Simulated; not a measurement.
# AlN: zinc blende against rock salt under pressure

Which form of AlN has the lower enthalpy, and does pressure change the order? Both are relaxed at the same set pressures.

Calculated with an electronic-structure code, PBEsol, PAW files of the set soft_1, cutoff 600 eV, Fermi–Dirac smearing 0.02 eV, k-mesh 11×11×11, no spin polarisation, no spin-orbit coupling.

The rock salt cell takes smearing 0.02 eV and a 12×12×12 mesh.

Near zero pressure the zinc blende cell (F-43m, 2 atoms) is a = 3.0952 Å, b = 3.0952 Å, c = 3.0952 Å, α = 60.00°, β = 60.00°, γ = 60.00°; the rock salt cell (Fm-3m, 2 atoms) is a = 2.8599 Å, b = 2.8599 Å, c = 2.8599 Å, α = 60.00°, β = 60.00°, γ = 60.00°.

| P (GPa) | V, zinc blende (Å³) | V, rock salt (Å³) | ΔE (meV) | ΔH = ΔE + PΔV (meV) |
| --- | --- | --- | --- | --- |
| −4 | 21.408 | 16.803 | 159.1 | 274.0 |
| 0 | 20.968 | 16.540 | 161.3 | 161.3 |
| 5 | 20.475 | 16.239 | 158.4 | 26.2 |
| 10 | 20.033 | 15.963 | 150.7 | −103.3 |
| 15 | 19.633 | 15.708 | 139.4 | −228.0 |
| 30 | 18.618 | 15.043 | 91.2 | −578.3 |

Values are for a formula unit, differences are rock salt less zinc blende, and 1 GPa Å³ = 6.2415 meV. **Question.** Give ΔH at 20 GPa, a row left out above, and the pressure at which the two forms cross, if they do.

Least squares with ΔH = h0 + h1 P + h2 P² gives h0 = 161.9 meV, h1 = −27.45 meV/GPa and h2 = 0.093 meV/GPa². Since dH/dP = V, the slope should equal ΔV: −4.428 Å³ × 6.2415 = −27.63 meV/GPa at 0 GPa. At 20 GPa the fit gives −350.0 meV. The run itself gives −348.5 meV, so the estimate misses by 1.5 meV, more than the largest misfit of the fitted rows (0.9 meV).

ΔH passes through zero at 6.0 GPa, above which the rock salt form is lower. The two differ in coordination, where semilocal energies can be off by tenths of an eV a formula unit, and the crossing with them by several GPa. This compares two forms alone, at zero temperature, without vibrations or barriers; other forms may lie lower. At this level the wurtzite form lies below both at 0 GPa.

Measured cost of this study's runs, whether or not they are used above (PBEsol, AlN, cutoff 600 eV), on shared hosts:

| run | atoms | k-mesh | hardware | runs | wall time |
| --- | --- | --- | --- | --- | --- |
| cell relaxation | 2 | 11×11×11 | 4 threads of Arm Neoverse V2 | 1 | 2 s |
| cell relaxation and bands | 2 | 11×11×11 | 4 threads of Arm Neoverse V2 | 7 | 1.9 to 3.3 s each |
| cell relaxation | 2 | 12×12×12 | 4 threads of Arm Neoverse V1 | 1 | 1.3 s |
| cell relaxation and bands | 2 | 12×12×12 | 4 threads of Arm Neoverse V1 | 7 | 1.5 to 2.8 s each |
| cell relaxation and bands | 4 | 10×10×6 | 4 threads of Arm Neoverse V1 | 1 | 5 s |
